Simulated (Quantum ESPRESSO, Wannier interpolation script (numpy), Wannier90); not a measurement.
# Spin Hall response of 2H NiSe2 monolayer, part 3 of 3

Aim: the intrinsic spin Hall conductivity of 2H NiSe2 monolayer and its change with filling.

Quantum ESPRESSO and Wannier90; PBE, plane waves, spinors with spin–orbit coupling; Wannier interpolation.

So far. Step 3 (Relaxation): Over 16 geometries the lattice constant goes from 3.303 to 3.419 Å and the thickness between the outer atoms from 2.88 to 2.72 Å; the total force ends at 0.0065 eV/Å. Step 4 (The state with spin–orbit coupling): The run, held to time reversal, converged; its Fermi energy lies at 1.09 eV on this program's zero.

## 10. Interpolation on dense meshes

Level of this step: Wannier interpolation of PBE plane-wave DFT on spinors with spin-orbit coupling, PseudoDojo norm-conserving fully relativistic potentials; rigid bands, intrinsic parts (Wannier interpolation script (numpy)).

The spin Berry curvature peaks sharply where spin–orbit coupling splits states near the Fermi energy, so the sum is repeated on finer meshes, and a temperature smooths the occupation step.

A script takes Wannier90's subspace and gauge as they are, with no iterations of its own, and reads the exact spin matrices. Pairs of states closer than 0.02 eV are damped in the spin and orbital sums (the key broadening serves the optics alone). Meshes are rounded to multiples of the Wannier mesh, and the results are averaged over the point group, which imposes its zeros and equalities. The cell holds 16.2 Å along the normal, vacuum included. Logs give S/cm of that cell; tables and results give the sheet's conductance, and components with a current or field along the normal have no meaning.

File berry.in:

```
seed = w
model = wannier90
reduce_mesh = true
fermi_energy = 1.09081
temperature = 100
threads = 4
electrons = 22
meshes = 55 55 1  120 120 1  175 175 1
outer_window = -14.54 21.31
frozen_window = -14.54 4.09
broadening = 0.1
plane = -0.5 -0.5 -0.0  1 0 0  0 1 0
plane_points = 61
node_window = 0.2
node_mesh = 14
```

Launch:

```console
> python berry.py berry.in
```

Log:

```text
Wannier interpolation of Berry-phase quantities

 bands 94, functions 28, k-points 25 (5 5 1), neighbours 8
 states in the outer window: 78 to 92; frozen: 26 to 26
 subspace: Omega_I = 26.2626 A^2 [...]; least singular value of the projections 4.44e-01; [...]; share on the trial orbitals 0.9633
 total spread 36.5769 A^2
   n      centre (A)                     spread (A^2)
   1   -0.0002    0.0001    8.0800     1.9494
   2   -0.0002    0.0001    8.0800     1.9494
   3    0.0000    0.0000    8.0800     0.5603
   4    0.0000    0.0000    8.0800     0.5603
   5    0.0000   -0.0070    8.0800     0.5267
   6    0.0000   -0.0070    8.0800     0.5267
[...]
sums are averaged over 24 operations of the point group (12 with time reversal)
 Fermi level of the model for 22 electrons at 100 K: 1.1469 eV (+56 meV from the typed one)
 model ready after 1 s

 anomalous Hall conductivity at the Fermi level (S/cm)
   mesh            T = 0: yz          zx          xy    |  T: yz          zx          xy       seconds   points summed
   55   55    1          0.0         0.0         0.0  |         0.0         0.0         0.0       1.4      3025
  120  120    1          0.0         0.0         0.0  |         0.0         0.0         0.0       0.8      1525
  175  175    1          0.0         0.0         0.0  |         0.0         0.0         0.0       1.4      3000
 mesh 55 55 1: spin Hall z:xy x:yz y:zx     101.1      -1.5      44.6; orbital     729.7    -210.8      60.8; Nernst   0.000   0.000   0.000
 mesh 120 120 1: spin Hall z:xy x:yz y:zx     100.3      -1.2      44.1; orbital     729.5    -209.9      61.8; Nernst   0.000   0.000   0.000
 mesh 175 175 1: spin Hall z:xy x:yz y:zx      99.9      -1.3      43.9; orbital     727.9    -209.6      62.1; Nernst   0.000   0.000   0.000
 largest part removed by the averaging on the shifted mesh 55 55 1 (noise of model and mesh): ahc 3, shc 1, ohc 2

 at the Fermi level, T = 100 K: states below 22.000, density of states 3.078 /eV a cell
[...]
plasma energies xx yy zz (eV):    2.919    2.919    0.000
[...]
spin Hall conductivity ((hbar/e) S/cm); rows current, columns field
   x         0.0        0.0        0.0
             0.0        0.0       -1.3
             0.0      -43.9        0.0
   y         0.0        0.0        1.3
             0.0        0.0        0.0
            43.9        0.0        0.0
   z         0.0       99.9        0.0
           -99.9        0.0        0.0
             0.0        0.0        0.0
 orbital (atom-centred) Hall conductivity ((hbar/e) S/cm); rows current, columns field
   x         0.0        0.0        0.0
             0.0        0.0     -209.6
             0.0      -62.1        0.0
   y         0.0        0.0      209.6
             0.0        0.0        0.0
            62.1        0.0        0.0
   z         0.0      727.9        0.0
          -727.9        0.0        0.0
             0.0        0.0        0.0
[...]
curvature map on 61 x 61 points: largest |Omega| x y z (A^2)        0.0        0.0       23.2

 touching points of neighbouring bands within 0.2 eV: 5 found (0 s; the search isn't exhaustive)
    k (fractional)              lower band  E-EF (eV)  Chern number
  -0.1334   0.0814   0.0000       19       0.163 line or unresolved
   0.0813  -0.1334   0.0000       19       0.163 line or unresolved
   0.1667   0.0637   0.0000       21      -0.141 line or unresolved
   0.0638   0.1667   0.0000       21      -0.141 line or unresolved
   0.2029  -0.2029   0.0000       23       0.084 line or unresolved

 done after 7 s
```

The job ended after 7.7 s (4 threads of Arm Neoverse V1, shared host; peak memory 0.19 GiB; 18 s of CPU time).

Counting electrons on the dense mesh moves the Fermi energy by +56 meV from the typed one; the mesh and smearing of the self-consistent run and the miss of the model all enter. All sums of the script use the moved value.

The model follows the run's bands within 1.5 eV of the Fermi energy to 14 meV r.m.s. and 53 meV at worst, inside the 50 and 400 meV that were set as limits.

On the meshes from coarse to fine the spin Hall component z:xy at 100 K reads 0.422, 0.418 and 0.417 (hbar/e) e²/h. The last step changes it by under 1 %, so at the Fermi energy the sum has settled for this model.

T = 100 K, mesh [175, 175, 1]. Table of spin Hall conductivity, z:xy by shift of the Fermi energy, zero at the neutral filling:

shift of the Fermi energy (eV), spin Hall conductivity, z:xy ((hbar/e) e²/h) and a bar from the least value:
```
    -1.50       0.22 #######
    -1.35       0.31 #########
    -1.20       0.16 ######
    -1.05       0.00 ##
    -0.95      -0.09 
    -0.80      -0.06 #
    -0.65       0.07 ####
    -0.50       0.11 #####
    -0.35       0.13 #####
    -0.20       0.33 ##########
    -0.05       0.47 #############
     0.00       0.42 ############
     0.05       0.39 ###########
     0.20       0.45 ############
     0.35       0.57 ###############
     0.50       0.75 ###################
     0.65       0.96 ########################
     0.80       0.96 ########################
     0.95       1.05 ##########################
     1.05       1.22 ##############################
     1.20       0.20 #######
     1.35      -0.01 ##
     1.50      -0.01 ##
```

Sign(Ω) log10(1 + |Ω|/Å²), Ω along z of the filled states over k along [1.0, 0.0, 0.0] and k along [0.0, 1.0, 0.0].

Ten even steps from '_' (-1.12) to '@' (1.12), each cell a mean:
```
==++++****############****++++====------::::::::::::----====
====++++****##########****++++====------::--------::------==
--====++++++****######****++++====------::------------::----
------====++++++++====++++++++====----::::--------------::::
::::----========--::::::--========----::::::--------------::
::::::--==++++++--++======++--++++==--::::::::------------::
::::::::==****++==**%%%%%%##++++++****==::::::::::::----::::
::::::::==####**__====::::::--==::==####++--::::::::------::
--------==**##**__****++----==**##--::####++----------------
==========++**==__**##**++====++**##++..==**++==============
============++++==++****++++==++++++**++--**++==============
++++++++++++++==--**==--======++====----==++====++++++++++++
++++++++++++++==--++%%==::--==++++==--::--@@++--==++++++++++
****************==::::##**::--++****==----@@--::--++********
##******########**==::::++##++**######++++@@--::::++########
####****############++----======::......--++==----++########
##************########**++====**==++++++==**======++**######
##**************######****++++++++**######**++++++++****####
####**************####****++++========++++========++++******
****##************##******++++====----::::::----======++++**
++******##********##******++++====----::::::::::----====++++
++++****############******++++====----::::::::::::----====++
```
Columns: k along [1.0, 0.0, 0.0] from -0.5 to 0.5; rows upwards: k along [0.0, 1.0, 0.0] from -0.5 to 0.5.

## 11. Spin Hall conductivity by postw90

postw90 gives one component by its own formula, as a check of size and sign.

File w.win:

```
(the same file with)
berry = true
berry_task = shc
shc_method = qiao
berry_kmesh = 55 55 1
shc_alpha = 1
shc_beta = 2
shc_gamma = 3
kubo_adpt_smr = false
kubo_smr_fixed_en_width = 0.1
fermi_energy_min = 0.0908
fermi_energy_max = 2.0908
fermi_energy_step = 0.1
```

Launch:

```console
> OMP_NUM_THREADS=1 mpirun -n 4 postw90.x w > shc.out
```

Log:

```text
[excerpt: banners, tables of k-points and intermediate centres left out]
                                    SYSTEM
                                    ------
                              Lattice Vectors (Ang)
                    a_1     3.418668   0.000000   0.000000
                    a_2    -1.709334   2.960653   0.000000
                    a_3     0.000000   0.000000  16.160000
                   Unit Cell Volume:     163.56330  (Ang^3)
                        Reciprocal-Space Vectors (Ang^-1)
                    b_1     1.837904   1.061115  -0.000000
                    b_2     0.000000   2.122229   0.000000
                    b_3     0.000000  -0.000000   0.388811
 *----------------------------------------------------------------------------*
 |   Site       Fractional Coordinate          Cartesian Coordinate (Ang)     |
 +----------------------------------------------------------------------------+
 | ni   1   0.00000   0.00000   0.50000   |    0.00000   0.00000   8.08000    |
 | se   1   0.33333   0.66667   0.58428   |   -0.00000   1.97377   9.44199    |
 | se   2   0.33333   0.66667   0.41572   |   -0.00000   1.97377   6.71801    |
 *----------------------------------------------------------------------------*
 *-------------------------------- POSTW90 -----------------------------------*
 |  Number of Wannier Functions               :                28             |
 |  Number of electrons per state             :                 1             |
 |  Scissor shift applied to conduction bands :             0.000             |
 |  Number of valence bands                   :       not defined             |
 |  Fermi energy     :      21 steps from    0.091 to    2.091 eV             |
 |  Output verbosity (1=low, 5=high)          :                 1             |
[... cut ...]
 | Completeness relation is fully satisfied [Eq. (B1), PRB 56, 12847 (1997)]  |
 +----------------------------------------------------------------------------+
 |                  b_k Vectors (Ang^-1) and Weights (Ang^2)                  |
 |                  ----------------------------------------                  |
 |            No.         b_k(x)      b_k(y)      b_k(z)        w_b           |
 |            ---        --------------------------------     --------        |
 +----------------------------------------------------------------------------+
 |                           b_k Directions (Ang^-1)                          |
 |                           -----------------------                          |
 |            No.           x           y           z                         |
 |            ---        --------------------------------                     |
 +----------------------------------------------------------------------------+
 Reading restart information from file w.chk :
 written on   at 00:22:08 ... done
 Reading overlaps from w.mmn in get_AA_R
 Computed and read Wannier centres different. This can happen for guiding_centres=T
 Reading spin matrices from w.spn in get_SS_R : Created
 Reading spin matrices from w.spn in get_SHC_R : Created
 Reading overlaps from w.mmn in get_SHC_R
 Properties calculated in module  b e r r y
   * Spin Hall Conductivity
     Qiao's SHC (Phys.Rev.B 98.214402)
     Fermi energy scan
 Calculation started
   k-points       wall      diff
 Interpolation grid: 55 55 1
 Using fixed smearing
       fixed smearing width    0.100 eV
 Output data files related to Spin Hall conductivity:
   * w-shc-fermiscan.dat
 All done: postw90 exiting
```

T = 0 K, mesh [55, 55, 1]. Spin Hall conductivity, z:xy against shift of the Fermi energy, zero at the Fermi energy typed for the model:

| shift of the Fermi energy (eV) | spin Hall conductivity, z:xy ((hbar/e) e²/h) |
| --- | --- |
| -1.000 | -0.002 |
| -0.900 | -0.051 |
| -0.800 | -0.1 |
| -0.700 | 0.002 |
| -0.600 | 0.046 |
| -0.500 | 0.086 |
| -0.400 | 0.11 |
| -0.300 | 0.117 |
| -0.200 | 0.111 |
| -0.100 | 0.357 |
| 0.000 | 0.395 |
| 0.100 | 0.352 |
| 0.200 | 0.373 |
| 0.300 | 0.466 |
| 0.400 | 0.524 |
| 0.500 | 0.593 |
| 0.600 | 0.756 |
| 0.700 | 0.898 |
| 0.800 | 0.999 |
| 0.900 | 1.03 |
| 1.000 | 0.978 |

The scan is centred on the Fermi energy typed for the model. At zero temperature and on this coarse mesh it is a rough check: at zero shift it gives 0.395 against 0.417 from the script's dense sum, whose Fermi energy is moved by +56 meV.

## 12. A check by hand

The log gives 99.9 (ħ/e) × S/cm for a cell 16.16 Å high. A sheet's conductance is that value times the height: 99.9 S/cm × 16.16×10⁻⁸ cm = 1.614×10⁻⁵ S. One quantum is e²/h = 3.874×10⁻⁵ S, so the sheet carries 0.417 (ħ/e) × e²/h, whatever the vacuum.

## 13. What came out

```yaml
spin_hall_conductivity_z_xy_spin_current_field_at_100_k: 0.417 (hbar/e) e²/h
wannier_functions: 28, miss along the path 14 meV r.m.s. near the Fermi energy
```

In words: The spin Hall conductivity z:xy is 0.417 (hbar/e) e²/h. The curvature on the map reaches about 23 Å². Only the intrinsic part is computed; wherever there are carriers, scattering adds side-jump and skew parts of either sign.

[Logs and program files are shortened in this print: banners, set-up blocks, solver, clock and traceback lines can be left out without a mark of their own.]

[Logs are printed without paths, hosts, clocks, repeated set-up lines and the standing remarks that a program may print on its own settings, such as how far it seeks lower states.]

[Hosts, paths, dates, database ids (printed as entryN), source tags and the programs' standing remarks are cut or masked in the printed files.]

[Where a cell is said to come from a database of computed structures, the database is the Materials Project.]

[Lattice constants of own cells that a recipe calls measured were typed without a cited source.]

[This study's Quantum ESPRESSO runs used version 7.5.]
